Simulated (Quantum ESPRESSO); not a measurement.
# Mg2SO (invented, alpha-NaFeO2 type): band edges, effective masses and transport, part 3 of 6

Wanted: the gap, valleys, effective masses and constant-relaxation-time transport of Mg2SO (invented, alpha-NaFeO2 type).

Quantum ESPRESSO 7.5; DFT PBE, scalar-relativistic, plane waves, GBRV ultrasoft pseudopotentials.

So far, gap on the ground-state mesh (eV): step 2 (a first look on a coarse mesh) 3.13; step 3 (relaxation) 0.966. The relaxed cell has a = 3.365, c = 16.636 Å (conventional setting).

## 4. Ground state

The self-consistent density of the unstrained cell, on which its band runs build.

scf.in reads:

```
&control
   calculation = 'scf'
   prefix = 'x'
   outdir = './tmp'
   pseudo_dir = './pseudo'
   tprnfor = .true.
   tstress = .true.
/
&system
   ibrav = 0
   nat = 4
   ntyp = 3
   ecutwfc = 45.0
   ecutrho = 270.0
   occupations = 'fixed'
   nbnd = 18
/
&electrons
   conv_thr = 1.0d-12
   mixing_beta = 0.7
   electron_maxstep = 100
/
ATOMIC_SPECIES
 O      15.9990  O.upf
 S      32.0600  S.upf
 Mg     24.3050  Mg.upf
CELL_PARAMETERS angstrom
     1.682589007    0.971443216    5.545207388
    -1.682589007    0.971443216    5.545207388
     0.000000000   -1.942886432    5.545207388
ATOMIC_POSITIONS crystal
 O      0.000000000   0.000000000   0.000000000
 S      0.500000000   0.500000000   0.500000000
 Mg     0.261461713   0.261461713   0.261461713
 Mg     0.738538287   0.738538287   0.738538287
K_POINTS automatic
 9 9 9 0 0 0
```

Launch:

```console
> OMP_NUM_THREADS=1 mpirun -n 4 pw.x -nk 4 -in scf.in > scf.out
```

The log of the run:

```text
[banner, memory and clock lines left out]
Program PWSCF v.7.5

     Message from routine setup:
     using ibrav=0 with symmetry is DISCOURAGED, use correct ibrav instead

     G-vector sticks info

     bravais-lattice index     =            0
     lattice parameter (alat)  =      11.1035  a.u.
     unit-cell volume          =     366.9958 (a.u.)^3
     number of atoms/cell      =            4
     number of atomic types    =            3
     number of electrons       =        32.00
     number of Kohn-Sham states=           18
     kinetic-energy cutoff     =      45.0000  Ry
     charge density cutoff     =     270.0000  Ry
     scf convergence threshold =      1.0E-12
     mixing beta               =       0.7000
     number of iterations used =            8  plain     mixing
     Exchange-correlation=  SLA  PW   PBX  PBC
                           (   1   4   3   4   0   0   0)

     celldm(1)=  11.103509  celldm(2)=   0.000000  celldm(3)=   0.000000
     celldm(4)=   0.000000  celldm(5)=   0.000000  celldm(6)=   0.000000

     crystal axes: (cart. coord. in units of alat)
               a(1) = (   0.286363   0.165332   0.943749 )
               a(2) = (  -0.286363   0.165332   0.943749 )
               a(3) = (   0.000000  -0.330663   0.943749 )

     reciprocal axes: (cart. coord. in units 2 pi/alat)
               b(1) = (  1.746037  1.008075  0.353201 )
               b(2) = ( -1.746037  1.008075  0.353201 )
               b(3) = (  0.000000 -2.016149  0.353201 )

     PseudoPot. # 1 for O  read from file:
     ./pseudo/O.upf
     Pseudo is Ultrasoft + core correction, Zval =  6.0
     Using radial grid of  737 points,  5 beta functions with:
                l(1) =   0
                l(2) =   0
                l(3) =   1
                l(4) =   1
                l(5) =   2
     Q(r) pseudized with  8 coefficients,  rinner =    0.900   0.900   0.900
                                                       0.900   0.900

     PseudoPot. # 2 for S  read from file:
     ./pseudo/S.upf
     Pseudo is Ultrasoft + core correction, Zval =  6.0
     Using radial grid of  907 points,  6 beta functions with:
                l(1) =   0
                l(2) =   0
                l(3) =   1
                l(4) =   1
                l(5) =   2
                l(6) =   2
     Q(r) pseudized with  8 coefficients,  rinner =    1.300   1.300   1.300
                                                       1.300   1.300

     PseudoPot. # 3 for Mg read from file:
     ./pseudo/Mg.upf
     Pseudo is Ultrasoft, Zval = 10.0
     Using radial grid of  821 points,  7 beta functions with:
                l(1) =   0
                l(2) =   0
                l(3) =   0
                l(4) =   1
                l(5) =   1
                l(6) =   2
                l(7) =   2
     Q(r) pseudized with  8 coefficients,  rinner =    1.200   1.200   1.200
                                                       1.200   1.200

     atomic species   valence    mass     pseudopotential
     O                 6.00    15.99900     O ( 1.00)
     S                 6.00    32.06000     S ( 1.00)
     Mg               10.00    24.30500     Mg( 1.00)

     12 Sym. Ops., with inversion, found

   Cartesian axes

     site n.     atom                  positions (alat units)
         1        O      tau(   1) = (   0.0000000   0.0000000   0.0000000  )
         2        S      tau(   2) = (   0.0000000   0.0000000   1.4156232  )
         3        Mg     tau(   3) = (  -0.0000000   0.0000000   0.7402625  )
         4        Mg     tau(   4) = (  -0.0000000  -0.0000000   2.0909838  )

     number of k points=    85
                       cart. coord. in units 2pi/alat
        k(    1) = (   0.0000000   0.0000000   0.0000000), wk =   0.0027435
        k(    2) = (   0.0000000  -0.2240166   0.0392446), wk =   0.0164609
        k(    3) = (   0.0000000  -0.4480332   0.0784892), wk =   0.0164609
        k(    4) = (   0.0000000  -0.6720498   0.1177338), wk =   0.0164609
        k(    5) = (   0.0000000  -0.8960664   0.1569784), wk =   0.0164609
        k(    6) = (  -0.1940041  -0.1120083   0.0784892), wk =   0.0164609
        k(    7) = (  -0.1940041  -0.3360249   0.1177338), wk =   0.0329218
        k(    8) = (  -0.1940041  -0.5600415   0.1569784), wk =   0.0329218
        k(    9) = (  -0.1940041  -0.7840581   0.1962230), wk =   0.0329218
        k(   10) = (  -0.1940041   1.0080747  -0.1177338), wk =   0.0329218
        k(   11) = (  -0.1940041   0.7840581  -0.0784892), wk =   0.0329218
        k(   12) = (  -0.1940041   0.5600415  -0.0392446), wk =   0.0329218
        k(   13) = (  -0.1940041   0.3360249  -0.0000000), wk =   0.0164609
        k(   14) = (  -0.3880081  -0.2240166   0.1569784), wk =   0.0164609
        k(   15) = (  -0.3880081  -0.4480332   0.1962230), wk =   0.0329218
        k(   16) = (  -0.3880081  -0.6720498   0.2354676), wk =   0.0329218
[...]
k(   78) = (   0.0000000   1.5681162   0.0784892), wk =   0.0164609
        k(   79) = (   0.0000000   1.3440996   0.1177338), wk =   0.0164609
        k(   80) = (  -0.1940041  -0.1120083   0.4316905), wk =   0.0164609
        k(   81) = (  -0.1940041   1.6801245   0.1177338), wk =   0.0329218
        k(   82) = (  -0.1940041   1.4561079   0.1569784), wk =   0.0329218
        k(   83) = (   1.3580285   0.7840581  -0.1962230), wk =   0.0164609
        k(   84) = (   0.0000000  -0.0000000   0.4709351), wk =   0.0054870
        k(   85) = (   0.0000000   1.7921328   0.1569784), wk =   0.0164609

     Dense  grid:    27511 G-vectors     FFT dimensions: (  60,  60,  60)

     Smooth grid:    14985 G-vectors     FFT dimensions: (  48,  48,  48)

     Check: negative core charge=   -0.000002

     Initial potential from superposition of free atoms

     starting charge      31.3995, renormalised to      32.0000
     Starting wfcs are   18 randomized atomic wfcs

     per-process dynamical memory:    49.6 Mb

     Self-consistent Calculation

     iteration #  1     ecut=    45.00 Ry     beta= 0.70
     Davidson diagonalization with overlap
     ethr =  1.00E-02,  avg # of iterations =  4.5

     total energy              =    -307.18701841 Ry
     estimated scf accuracy    <       0.60353905 Ry

     iteration #  2     ecut=    45.00 Ry     beta= 0.70
     Davidson diagonalization with overlap
     ethr =  1.89E-03,  avg # of iterations =  3.2

     total energy              =    -307.27033764 Ry
     estimated scf accuracy    <       0.76445678 Ry

     iteration #  3     ecut=    45.00 Ry     beta= 0.70
     Davidson diagonalization with overlap
[...]
k =-0.3880 0.6720 0.0000 (  1863 PWs)   bands (ev):

[...]
k =-0.5820-0.3360 0.2355 (  1867 PWs)   bands (ev):

[...]
k =-0.5820-0.5600 0.2747 (  1871 PWs)   bands (ev):

[...]
k =-0.5820 1.2321-0.0392 (  1877 PWs)   bands (ev):

[...]
k =-0.5820 1.0081-0.0000 (  1871 PWs)   bands (ev):

[...]
k =-0.7760-0.4480 0.3140 (  1885 PWs)   bands (ev):

[...]
k =-0.7760 1.3441 0.0000 (  1886 PWs)   bands (ev):

[...]
k = 0.0000-0.0000 0.1177 (  1877 PWs)   bands (ev):

[...]
k = 0.0000-0.2240 0.1570 (  1872 PWs)   bands (ev):

[...]
k = 0.0000-0.4480 0.1962 (  1869 PWs)   bands (ev):

[...]
k = 0.0000-0.6720 0.2355 (  1878 PWs)   bands (ev):

[...]
k = 0.0000 1.1201-0.0785 (  1871 PWs)   bands (ev):

[...]
k = 0.0000 0.8961-0.0392 (  1864 PWs)   bands (ev):

[...]
k = 0.0000 0.6720 0.0000 (  1879 PWs)   bands (ev):

[...]
k = 0.0000 0.4480 0.0392 (  1861 PWs)   bands (ev):

[...]
k =-0.1940-0.1120 0.1962 (  1857 PWs)   bands (ev):

[...]
k =-0.1940-0.3360 0.2355 (  1866 PWs)   bands (ev):

[...]
k =-0.1940-0.5600 0.2747 (  1875 PWs)   bands (ev):

[...]
k =-0.1940 1.2321-0.0392 (  1876 PWs)   bands (ev):

[...]
k =-0.1940 1.0081-0.0000 (  1873 PWs)   bands (ev):

[...]
k =-0.1940 0.7841 0.0392 (  1870 PWs)   bands (ev):

[...]
k =-0.1940 0.5600 0.0785 (  1866 PWs)   bands (ev):

[...]
k =-0.3880-0.2240 0.2747 (  1865 PWs)   bands (ev):

[...]
k =-0.3880-0.4480 0.3140 (  1872 PWs)   bands (ev):

[...]
k =-0.3880 1.3441 0.0000 (  1864 PWs)   bands (ev):

[...]
k =-0.3880 1.1201 0.0392 (  1880 PWs)   bands (ev):

[...]
k =-0.3880 0.8961 0.0785 (  1868 PWs)   bands (ev):

[...]
k =-0.3880 0.6720 0.1177 (  1866 PWs)   bands (ev):

[...]
k =-0.5820-0.3360 0.3532 (  1876 PWs)   bands (ev):

[...]
k =-0.5820 1.4561 0.0392 (  1867 PWs)   bands (ev):

[...]
k =-0.5820 1.2321 0.0785 (  1879 PWs)   bands (ev):

[...]
k =-0.5820 1.0081 0.1177 (  1885 PWs)   bands (ev):

[...]
k =-0.5820 0.7841 0.1570 (  1861 PWs)   bands (ev):

[...]
k = 0.9700 0.5600-0.2747 (  1887 PWs)   bands (ev):

[...]
k = 0.9700 0.3360-0.2355 (  1882 PWs)   bands (ev):

[...]
k = 0.9700 0.1120-0.1962 (  1873 PWs)   bands (ev):

[...]
k = 0.7760 0.4480-0.1962 (  1878 PWs)   bands (ev):

[...]
k = 0.7760 0.2240-0.1570 (  1868 PWs)   bands (ev):

[...]
k = 0.5820 0.3360-0.1177 (  1870 PWs)   bands (ev):

[...]
k = 0.0000-0.0000 0.2355 (  1864 PWs)   bands (ev):

[...]
k = 0.0000-0.2240 0.2747 (  1874 PWs)   bands (ev):

[...]
k = 0.0000-0.4480 0.3140 (  1866 PWs)   bands (ev):

[...]
k = 0.0000 1.3441 0.0000 (  1875 PWs)   bands (ev):

[...]
k = 0.0000 1.1201 0.0392 (  1875 PWs)   bands (ev):

[...]
k = 0.0000 0.8961 0.0785 (  1878 PWs)   bands (ev):

[...]
k =-0.1940-0.1120 0.3140 (  1858 PWs)   bands (ev):

[...]
k =-0.1940-0.3360 0.3532 (  1875 PWs)   bands (ev):

[...]
k =-0.1940 1.4561 0.0392 (  1862 PWs)   bands (ev):

[...]
k =-0.1940 1.2321 0.0785 (  1877 PWs)   bands (ev):

[...]
k =-0.1940 1.0081 0.1177 (  1881 PWs)   bands (ev):

[...]
k =-0.3880-0.2240 0.3924 (  1866 PWs)   bands (ev):

[...]
k =-0.3880 1.5681 0.0785 (  1869 PWs)   bands (ev):

[...]
k =-0.3880 1.3441 0.1177 (  1867 PWs)   bands (ev):

[...]
k =-0.3880 1.1201 0.1570 (  1879 PWs)   bands (ev):

[...]
k = 1.1640 0.6720-0.2355 (  1866 PWs)   bands (ev):

[...]
k = 1.1640 0.4480-0.1962 (  1870 PWs)   bands (ev):

[...]
k = 0.9700 0.5600-0.1570 (  1884 PWs)   bands (ev):

[...]
k = 0.0000-0.0000 0.3532 (  1855 PWs)   bands (ev):

[...]
k = 0.0000-0.2240 0.3924 (  1874 PWs)   bands (ev):

[...]
k = 0.0000 1.5681 0.0785 (  1866 PWs)   bands (ev):

[...]
11.9602  13.9269

          k = 0.0000 1.3441 0.1177 (  1866 PWs)   bands (ev):

[...]
12.1292  13.2519

          k =-0.1940-0.1120 0.4317 (  1862 PWs)   bands (ev):

[...]
11.1380  14.2852

          k =-0.1940 1.6801 0.1177 (  1870 PWs)   bands (ev):

[...]
11.8490  13.9762

          k =-0.1940 1.4561 0.1570 (  1872 PWs)   bands (ev):

   -67.2832 -67.2817 -34.0685 -34.0598 -34.0507 -34.0472 -34.0458 -34.0424
    -9.7503  -4.4363   2.7451   3.8463   4.6652   5.1934   5.5422   6.8128
    12.4150  13.5572

          k = 1.3580 0.7841-0.1962 (  1859 PWs)   bands (ev):

   -67.2836 -67.2818 -34.0695 -34.0573 -34.0472 -34.0470 -34.0451 -34.0411
    -9.8404  -4.7597   2.9847   4.1104   4.9279   5.0901   5.9105   7.4398
    12.0661  13.7570

          k = 0.0000-0.0000 0.4709 (  1864 PWs)   bands (ev):

   -67.2842 -67.2819 -34.0713 -34.0524 -34.0446 -34.0446 -34.0405 -34.0405
    -9.9999  -5.2587   3.2933   4.3231   5.1523   5.1523   7.9691   7.9691
    10.8896  14.0302

          k = 0.0000 1.7921 0.1570 (  1876 PWs)   bands (ev):

   -67.2840 -67.2819 -34.0707 -34.0537 -34.0455 -34.0452 -34.0419 -34.0407
    -9.9550  -5.1297   3.3110   4.2259   5.0590   5.0890   7.2174   7.8004
    11.3323  14.0391

     highest occupied, lowest unoccupied level (ev):     8.0189    8.9850

!    total energy              =    -307.44118358 Ry
     estimated scf accuracy    <          2.8E-14 Ry

     The total energy is the sum of the following terms:
     one-electron contribution =    -196.59028399 Ry
     hartree contribution      =     104.30223009 Ry
     xc contribution           =     -49.88255487 Ry
     ewald contribution        =    -165.27057481 Ry

     convergence has been achieved in  12 iterations

     Forces acting on atoms (cartesian axes, Ry/au):

     atom    1 type  1   force =     0.00000000   -0.00000000   -0.00000000
     atom    2 type  2   force =     0.00000000    0.00000000   -0.00000000
     atom    3 type  3   force =    -0.00000000   -0.00000000    0.00000883
     atom    4 type  3   force =     0.00000000    0.00000000   -0.00000883

     Total force =     0.000012     Total SCF correction =     0.000001

     Computing stress (Cartesian axis) and pressure

          total   stress  (Ry/bohr**3)                   (kbar)     P=       -0.43
  -0.00000272  -0.00000000  -0.00000000           -0.40       -0.00       -0.00
   0.00000000  -0.00000272  -0.00000000            0.00       -0.40       -0.00
   0.00000000  -0.00000000  -0.00000335            0.00       -0.00       -0.49

     XML data file, charge density, pseudopotentials, collected wavefunctions
```

Run time: 41 s. Hardware: 4 MPI ranks of Arm Neoverse V1, shared host; peak memory 0.11 GiB.

At this level the gap is 0.97 eV on the k-mesh of the self-consistent run, which can miss the band edges.

(Continued in part 4 of 6.)

[Launcher and loader lines and one remark on files are left out of these logs.]

[Logs are printed without paths, hosts, clocks, repeated set-up lines and the standing remarks that a program may print on its own settings, such as how far it seeks lower states.]

[Hosts, paths, dates, database ids (printed as entryN), source tags and the programs' standing remarks are cut or masked in the printed files.]
